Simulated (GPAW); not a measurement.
# Se K ELNES/XANES of zinc-blende (ZnSe)₁₋ₓ(BeSe)ₓ at x = 0.25 from DFT, part 2 of 3

What does the Se K edge look like in zinc-blende (ZnSe)₁₋ₓ(BeSe)ₓ at x = 0.25?

GPAW 26.7.0; X-ray absorption from dipole matrix elements to empty bands, plane-wave PAW LDA.

So far. Step 3 (The field without a hole): The mesh shows a gap of 1.58 eV. The excited electron is kept all the same, so that all members of the series, with or without a gap, are treated alike.

## Step 5: Spectrum with XCH, Se atom 4

The holes are 7.8 Å apart. In GPAW the data set carries the hole's charge, so charge=0 means a charged cell and charge=-1 a neutral one. The excited electron is kept in the cell, where it fills the lowest empty states and screens the hole. After the field has converged, empty bands are computed with the density fixed and the dipole matrix elements are summed.

The absorber has 1 Be at 2.28 Å and 3 Zn at 2.43 Å (distorted tetrahedral).

xas.py reads:

```python
import numpy as np
from ase import Atoms
from ase.parallel import parprint, paropen
from gpaw import GPAW, PW, FermiDirac, Mixer, MixerDif, setup_paths
from gpaw.test import gen
setup_paths.insert(0, '.')
gen('Se', name='fch1s', xcname='LDA', corehole=(1, 0, 1), write_xml=True)
from gpaw.mpi import world
world.barrier()

atoms = Atoms('ZnSeBeSeBeSeZnSeZnSeZnSeZnSeZnSe',
    cell=[[0, 5.53575, 5.53575],
     [5.53575, 0, 5.53575],
     [5.53575, 5.53575, 0]],
    scaled_positions=[[0.001302, 0.9986091, 0.9993683],
     [0.1139628, 0.1350586, 0.1358504],
     [0.0001195, 0.0008307, 0.5003856],
     [0.1195807, 0.1194399, 0.6185798],
     [0.998871, 0.4996248, 0.000958],
     [0.1184631, 0.6179547, 0.1192316],
     [0.0000563, 0.5007953, 0.5002863],
     [0.1138996, 0.6361814, 0.6358413],
     [0.4988609, 0.0015087, 0.000171],
     [0.6246628, 0.1259381, 0.1263807],
     [0.4997493, 0.0003874, 0.501794],
     [0.6436332, 0.1191458, 0.619203],
     [0.4984323, 0.5013943, 0.0009428],
     [0.6426916, 0.62008, 0.1178984],
     [0.4987912, 0.5000636, 0.4986612],
     [0.6235399, 0.6250961, 0.6253493]],
    pbc=True)
atoms.calc = calc = GPAW(legacy_gpaw=True, mode=PW(400, force_complex_dtype=True), xc='LDA', setups={3: 'fch1s'},
    kpts={'size': (3, 3, 3), 'gamma': True}, occupations=FermiDirac(0.04),
    charge=-1, mixer=Mixer(0.1, 5, 50), maxiter=150,
    convergence={'density': 0.0001, 'eigenstates': 1e-6}, txt='scf.txt')
energy = atoms.get_potential_energy() + calc.get_reference_energy()
ef = calc.get_fermi_level()
out = dict(energy=energy, fermi=ef, forces=atoms.get_forces().tolist())
parprint(f'all-electron energy {energy:.4f} eV, Fermi level {ef:.4f} eV')
ev = np.array([[calc.get_eigenvalues(k, s) for k in range(len(calc.get_ibz_k_points()))] for s in range(calc.get_number_of_spins())])
out['homo'], out['lumo'], out['counts'] = ev[ev < ef].max(), ev[ev > ef].min(), sorted(set((ev < ef).sum((0, 2)).tolist()))
out['filled'] = (ev[:, 0] < ef).sum(1).tolist()

from ase.units import Ha
from gpaw.xas import dipole_matrix_elements
nb = int(calc.get_number_of_electrons() / 2) + 174
top, nb = nb, nb + 8 + nb // 12
nscf = calc.fixed_density(kpts={'size': (4, 4, 4), 'gamma': True}, nbands=nb,
    convergence={'bands': top, 'eigenstates': 5e-3}, maxiter=60, txt='nscf.txt')
cell = atoms.cell.array
ops = [cell.T @ U.T @ np.linalg.inv(cell.T) for U in nscf.wfs.kd.symmetry.op_scc]
filled = [62]  # bands filled in the ground state, by spin
E = np.arange(-6, 30, 0.1)
fwhm = np.interp(E, [4, 25], [2.33, 3.5])
Y, X, zero, highest = 0, 0, 1e9, 1e9
for spin in range(nscf.get_number_of_spins()):
    wfs = nscf.wfs
    mine = wfs.bd.get_slice()  # this rank's bands
    A = dipole_matrix_elements(wfs.setups[3])
    eps = np.zeros((wfs.kd.nibzkpts, nb))
    d = np.zeros((3, A.shape[1], wfs.kd.nibzkpts, nb), complex)
    for kpt in wfs.kpt_u:
        if kpt.s == spin and 3 in kpt.P_ani:
            eps[kpt.k, mine] = kpt.eps_n * Ha
            d[:, :, kpt.k, mine] = (kpt.weight * wfs.nspins / 2) ** 0.5 * np.inner(A, kpt.P_ani[3])
    world.sum(eps)
    world.sum(d)
    T = np.einsum('amkn,bmkn->abkn', d, d.conj()).real
    T = sum(np.einsum('ai,ijkn,bj->abkn', R, T, R) for R in ops) / len(ops)
    empty = np.ones_like(eps, bool) & (np.arange(nb) >= filled[spin])
    zero, highest = min(zero, eps[empty].min()), min(highest, eps[:, top - 1].min())
    lines = [(eps, T, empty)] if spin == 0 else lines + [(eps, T, empty)]
for eps, T, empty in lines:
    f = np.einsum('aakn->akn', T).reshape(3, -1)
    x = eps.ravel() - zero
    w = np.interp(x, E, fwhm) / 2.35482
    g = np.exp(-0.5 * ((E[:, None] - x) / w) ** 2) / (w * (2 * np.pi) ** 0.5)
    Y = Y + (f * empty.ravel()) @ g.T
    X = X + (f * ~empty.ravel()) @ g.T
out.update(E=E.round(2).tolist(), xas=Y.tolist(), xes=X.tolist(), zero=zero, valid=highest - zero, nk=len(eps), nb=nb)
for i in range(0, len(E), 10):
    parprint(f'{E[i]:7.2f}', *(f'{v:10.3e}' for v in Y[:, i]))
import json
with paropen('out.json', 'w') as f:
    json.dump(out, f)
```

The run is started by

```bash
$ OMP_NUM_THREADS=1 mpirun -n 4 gpaw python xas.py
```

Numbers of over 12 decimals in the logs are rounded to 6 here.

The log of the run:

```text
Input parameters:
  charge: -1
  convergence: {density: 0.0001,
                eigenstates: 1e-06}
  kpts: {gamma: True,
         size: (3, 3, 3)}
  maxiter: 150
  mixer: {backend: pulay,
          beta: 0.1,
          method: separate,
          nmaxold: 5,
          weight: 50}
  mode: {ecut: 400.0,
         force_complex_dtype: True,
         name: pw}
  occupations: {fixmagmom: False,
                name: fermi-dirac,
                width: 0.04}
  setups: {3: fch1s}

Initialize ...

[... PAW data sets ...]

Reference energy: -808969.993688  # eV

Spin-paired calculation

[... convergence settings ...]
Symmetries present (total): 1
  [... symmetry matrices ...]

27 k-points: 3 x 3 x 3 Monkhorst-Pack grid
14 k-points in the irreducible part of the Brillouin zone
       k-points in crystal coordinates                weights
   0:     0.00000000    0.00000000    0.00000000          1/27
   1:     0.00000000    0.00000000    0.33333333          2/27
   2:     0.00000000    0.33333333   -0.33333333          2/27
   3:     0.00000000    0.33333333    0.00000000          2/27
   4:     0.00000000    0.33333333    0.33333333          2/27
   5:     0.33333333   -0.33333333   -0.33333333          2/27
   6:     0.33333333   -0.33333333    0.00000000          2/27
   7:     0.33333333   -0.33333333    0.33333333          2/27
   8:     0.33333333    0.00000000   -0.33333333          2/27
   9:     0.33333333    0.00000000    0.00000000          2/27
          ...
  13:     0.33333333    0.33333333    0.33333333          2/27

Wave functions: Plane wave expansion
  Cutoff energy: 400.000 eV
  Number of coefficients (min, max): 6135, 6183
  Pulay-stress correction: 0.000000 eV/Ang^3 (de/decut=0.000000)
  Using FFTW library
  Wavefunction extrapolation:
    Improved wavefunction reuse through dual PAW basis

Occupation numbers: Fermi-Dirac:
  width: 0.0400  # eV

Eigensolver
   Davidson(niter=2)

Densities:
  Coarse grid: 40*40*40 grid
  Fine grid: 80*80*80 grid
  Total Charge: 0.000000

Density mixing:
  Method: separate
  Backend: pulay
  Linear mixing parameter: 0.1
  old densities: 5
  Width of damping distribution: 1.1
  Damping of long wavelength oscillations: 50

[... Hamiltonian set-up ...]
Number of atoms: 16
Number of atomic orbitals: 94
Number of bands in calculation: 79
Number of valence electrons: 125
Bands to converge: occupied

... initialized

Initializing position-dependent things.

Density initialized from atomic densities
Creating initial wave functions:
  79 bands from LCAO basis set

                 Be         Se

                   Se
                       Zn            Zn
                     Se
            Se Zn         Se
                 Zn
                 Se
        Zn            Zn
                   Se

           Se  Be

Atomic positions and initial magnetic moments

Positions:
   0 Zn    11.060303    5.539461    5.535258    ( 0.0000,  0.0000,  0.0000)
   1 Se     1.499684    1.382903    1.378520    ( 0.0000,  0.0000,  0.0000)
   2 Be     2.774608    2.770671    0.005260    ( 0.0000,  0.0000,  0.0000)
   3 Se     4.085493    4.086272    1.323158    ( 0.0000,  0.0000,  0.0000)
   4 Be     2.771101    5.534803    8.295298    ( 0.0000,  0.0000,  0.0000)
   5 Se     4.080879    1.315818    4.076625    ( 0.0000,  0.0000,  0.0000)
   6 Zn     5.541737    2.769772    2.772589    ( 0.0000,  0.0000,  0.0000)
[...]
13 Se     4.085264    4.210436    6.990388    ( 0.0000,  0.0000,  0.0000)
  14 Zn     5.528691    5.521647    5.529410    ( 0.0000,  0.0000,  0.0000)
  15 Se     6.922153    6.913538    6.912137    ( 0.0000,  0.0000,  0.0000)

Unit cell:
           periodic     x           y           z      points  spacing
  1. axis:    yes    0.000000    5.535750    5.535750    40     0.1598
  2. axis:    yes    5.535750    0.000000    5.535750    40     0.1598
  3. axis:    yes    5.535750    5.535750    0.000000    40     0.1598

  Lengths:   7.828733   7.828733   7.828733
  Angles:   60.000000  60.000000  60.000000

Effective grid spacing dv^(1/3) = 0.1744

iter:   1   -75.146294
iter:   2   -74.446077   -0.33  -1.25
iter:   3   -72.707159   -1.15  -1.30
iter:   4   -72.694698   -1.79  -1.51
iter:   5   -72.617007   -2.12  -1.58
iter:   6   -72.589424   -2.80  -2.10
iter:   7   -72.574872c  -2.97  -2.24
iter:   8   -72.574145c  -3.89  -2.69
iter:   9   -72.572811c  -4.15  -2.82
iter:  10   -72.572473c  -5.02  -3.30
iter:  11   -72.572428c  -5.31  -3.40
iter:  12   -72.572417c  -5.93  -3.58
iter:  13   -72.572426c  -6.40c -3.80
iter:  14   -72.572418c  -6.56c -3.92
iter:  15   -72.572416c  -6.58c -4.14c

Converged after 15 iterations.

Dipole moment: (-30.729720, -33.173623, -33.578146) |e|*Ang

Energy contributions relative to reference atoms: (reference = -808969.993688)

Kinetic:       +116.156057
Potential:     -104.440595
External:        +0.000000
XC:             -83.604277
Entropy (-ST):   -0.011928
Local:           -0.677637
SIC:             +0.000000
--------------------------
Free energy:    -72.578380
Extrapolated:   -72.572416

Showing only first 2 kpts
 Kpt  Band  Eigenvalues  Occupancy
  0    60      3.88853    2.00000
  0    61      3.90407    2.00000
  0    62      5.16073    2.00000
  0    63      6.17261    1.99987

  1    60      3.58921    2.00000
  1    61      3.64358    2.00000
  1    62      6.14300    1.99994
[...]
Fermi level: 6.55697

No gap
No difference between direct/indirect transitions

Forces in eV/Ang:
  0 Zn    0.60246    0.63439   -0.54060
  1 Se    0.13551    0.09577    0.05850
  2 Be   -0.53339   -0.57000   -0.57336
  3 Se   -0.26749   -0.31463   -0.30333
  4 Be    0.05314   -0.05010   -0.03469
  5 Se   -0.05347   -0.03407   -0.03216
  6 Zn    0.57894   -0.54398    0.62133
[...]
13 Se   -0.00795    0.03597    0.01900
 14 Zn   -0.04238   -0.05779    0.02411
 15 Se   -0.03172    0.01830   -0.03803
Scalar-relativistic atomic LDA calculation for Se (Selenium, Z=34)
Core hole in 1s state (1s occupation: 1.0)
600 radial gridpoints.
|------------------------------------------------|
|------------------------------------------------|
[... the atom generator's iteration count ...]

Energy contributions:
-------------------------
Kinetic:    +1992.176532
XC:           -74.936171
Potential:  -3877.301897
-------------------------
Total:      -1960.061536

state      eigenvalue         ekin         rmax
-----------------------------------------------
1s^1.0 :  -473.814066   594.491378        0.029
2s^2.0 :   -62.777713   119.273514        0.162
2p^6.0 :   -56.419235   117.661311        0.128
3s^2.0 :    -8.945456    28.579454        0.490
3p^6.0 :    -6.765340    26.386029        0.482
3d^10.0:    -2.900021    21.587394        0.429
4s^2.0 :    -1.105925     4.504829        1.414
4p^4.0 :    -0.649487     3.202895        1.619
-----------------------------------------------
(units: Bohr and Hartree)

Generating PAW setup
Kinetic energy of the core from tauc = 1992.701229521997
Cutoffs:
rc(s)=1.600
rc(p)=1.900
rc(d)=1.600
rc(vbar)=1.440
rc(comp)=1.600
rc(nct)=1.900

Kinetic energy of the core states: 1970.355293
Charge: 1.0
Core electrons: 27.0
Valence electrons: 6.0
Pseudo-core charge: 0.688517
Shape function alpha=3.906
Pseudo-electron charge 7.123653
state    eigenvalue         norm
--------------------------------
4s(2) :    -1.105925     1.147115
*s    :    -0.105925
4p(4) :    -0.649487     1.035227
*p    :     0.350513
*d    :     0.000000
--------------------------------

Diagonalizing with gridspacing h=0.050

state   all-electron     PAW
-------------------------------
4s:      -1.105925    -1.106630
4p:      -0.649487    -0.650084
*d:                   -0.134651
*f:                   -0.017877
-------------------------------
all-electron energy -809042.5661 eV, Fermi level 6.5570 eV
[...]
27.00  8.872e-08  8.827e-08  8.831e-08
  28.00  8.882e-08  8.883e-08  8.890e-08
  29.00  8.097e-08  8.134e-08  8.138e-08
```

Wall time 13 min (4 MPI ranks of Arm Neoverse N1, shared host); peak memory 0.76 GiB; 51 min of CPU time.

The Se K spectrum, Se atom 4, excited-electron core hole (neutral cell) (energy from the bottom of the conduction band, which holds the excited electron; intensity scaled to a mean of 1 over the first 20 eV):

```
E (eV)  intensity
 -2.00       0.00
 -1.25       0.01
 -0.50       0.06
  0.25       0.23
  1.00       0.57
  1.75       0.95
  2.50       1.21
  3.25       1.36
  4.00       1.49
  4.75       1.53
  5.50       1.49
  6.25       1.48
  7.00       1.47
  7.75       1.37
  8.50       1.21
  9.25       1.02
 10.00       0.82
 10.75       0.68
 11.50       0.65
 12.25       0.71
 13.00       0.78
 13.75       0.84
 14.50       0.87
 15.25       0.88
 16.00       0.87
 16.75       0.86
 17.50       0.86
 18.25       0.85
 19.00       0.83
 19.75       0.79
 20.50       0.77
 21.25       0.78
 22.00       0.82
 22.75       0.85
 23.50       0.86
 24.25       0.85
 25.00       0.84
 25.75       0.86
 26.50       0.91
 27.25       0.94
 28.00       0.94
```

Main maxima below 27 eV (height): 4.6 eV (1.53) and 15.2 eV (0.88). A K edge sees empty p states on the absorber.

The energy difference (zero at 12673 eV) isn't read as a photon energy: for so heavy an absorber the terms left out (the hole's spin, the functional's error) amount to tens of eV or more.

## Step 6: Cell without a hole, the energy reference

The absorbing element, whose data set is made anew, changes for the next run, so it gets a reference energy of its own.

scf.py reads:

```python
import numpy as np
from ase import Atoms
from ase.parallel import parprint, paropen
from gpaw import GPAW, PW, FermiDirac, Mixer, MixerDif, setup_paths
from gpaw.test import gen
setup_paths.insert(0, '.')
gen('Zn', name='nch1s', xcname='LDA', corehole=(1, 0, 0), write_xml=True)
from gpaw.mpi import world
world.barrier()

atoms = Atoms('ZnSeBeSeBeSeZnSeZnSeZnSeZnSeZnSe',
    cell=[[0, 5.53575, 5.53575],
     [5.53575, 0, 5.53575],
     [5.53575, 5.53575, 0]],
    scaled_positions=[[0.001302, 0.9986091, 0.9993683],
     [0.1139628, 0.1350586, 0.1358504],
     [0.0001195, 0.0008307, 0.5003856],
     [0.1195807, 0.1194399, 0.6185798],
     [0.998871, 0.4996248, 0.000958],
     [0.1184631, 0.6179547, 0.1192316],
     [0.0000563, 0.5007953, 0.5002863],
     [0.1138996, 0.6361814, 0.6358413],
     [0.4988609, 0.0015087, 0.000171],
     [0.6246628, 0.1259381, 0.1263807],
     [0.4997493, 0.0003874, 0.501794],
     [0.6436332, 0.1191458, 0.619203],
     [0.4984323, 0.5013943, 0.0009428],
     [0.6426916, 0.62008, 0.1178984],
     [0.4987912, 0.5000636, 0.4986612],
     [0.6235399, 0.6250961, 0.6253493]],
    pbc=True)
atoms.calc = calc = GPAW(legacy_gpaw=True, mode=PW(400, force_complex_dtype=True), xc='LDA', setups={10: 'nch1s'},
    kpts={'size': (3, 3, 3), 'gamma': True}, occupations=FermiDirac(0.02),
    charge=0, mixer=Mixer(0.1, 5, 50), maxiter=150,
    convergence={'density': 0.0001, 'eigenstates': 1e-6}, txt='scf.txt')
energy = atoms.get_potential_energy() + calc.get_reference_energy()
ef = calc.get_fermi_level()
out = dict(energy=energy, fermi=ef, forces=atoms.get_forces().tolist())
parprint(f'all-electron energy {energy:.4f} eV, Fermi level {ef:.4f} eV')
ev = np.array([[calc.get_eigenvalues(k, s) for k in range(len(calc.get_ibz_k_points()))] for s in range(calc.get_number_of_spins())])
out['homo'], out['lumo'], out['counts'] = ev[ev < ef].max(), ev[ev > ef].min(), sorted(set((ev < ef).sum((0, 2)).tolist()))
out['filled'] = (ev[:, 0] < ef).sum(1).tolist()
import json
with paropen('out.json', 'w') as f:
    json.dump(out, f)
```

The run is started by

```bash
$ OMP_NUM_THREADS=1 mpirun -n 4 gpaw python scf.py
```

The log of the run:

```text
Input parameters:
  convergence: {density: 0.0001,
                eigenstates: 1e-06}
  kpts: {gamma: True,
         size: (3, 3, 3)}
  maxiter: 150
  mixer: {backend: pulay,
          beta: 0.1,
          method: separate,
          nmaxold: 5,
          weight: 50}
  mode: {ecut: 400.0,
         force_complex_dtype: True,
         name: pw}
  occupations: {fixmagmom: False,
                name: fermi-dirac,
[...]
*s    :     0.771506
4p(0) :    -0.045217     1.008310
*p    :     0.954783
3d(10):    -0.383140     0.154691
*d    :     0.616860
--------------------------------

Diagonalizing with gridspacing h=0.050

state   all-electron     PAW
-------------------------------
4s:      -0.228494    -0.228671
4p:      -0.045217    -0.045275
3d:      -0.383140    -0.383726
*f:                    0.072913
-------------------------------
all-electron energy -821715.1054 eV, Fermi level 4.5211 eV
[key lines of the parts left out:]
Converged after 14 iterations.
Dipole moment: (-30.365603, -32.809210, -32.760342) |e|*Ang
Free energy:    -63.929163
Fermi level: 4.52108
```

Run time: 2.1 min. Hardware: 4 MPI ranks; peak memory 0.35 GiB.

Reference energy: -821715.105 eV with the cores included.

[end of part 2 of 3]

[Banner, clock and machine lines of the logs are left out without a mark of their own.]

[Logs are printed without paths, hosts, clocks, repeated set-up lines and the standing remarks that a program may print on its own settings, such as how far it seeks lower states.]

[Hosts, paths, dates, database ids (printed as entryN), source tags and the programs' standing remarks are cut or masked in the printed files.]

[Lists of maxima count a maximum above −3 eV only where it reaches 4 % of the highest in the window and stands out from its surroundings by 2 % of it (1.5 % where it reaches 55 %); shoulders and weaker maxima are passed over, and of the rest the first, up to two pre-edge ones and the few strongest are named.]
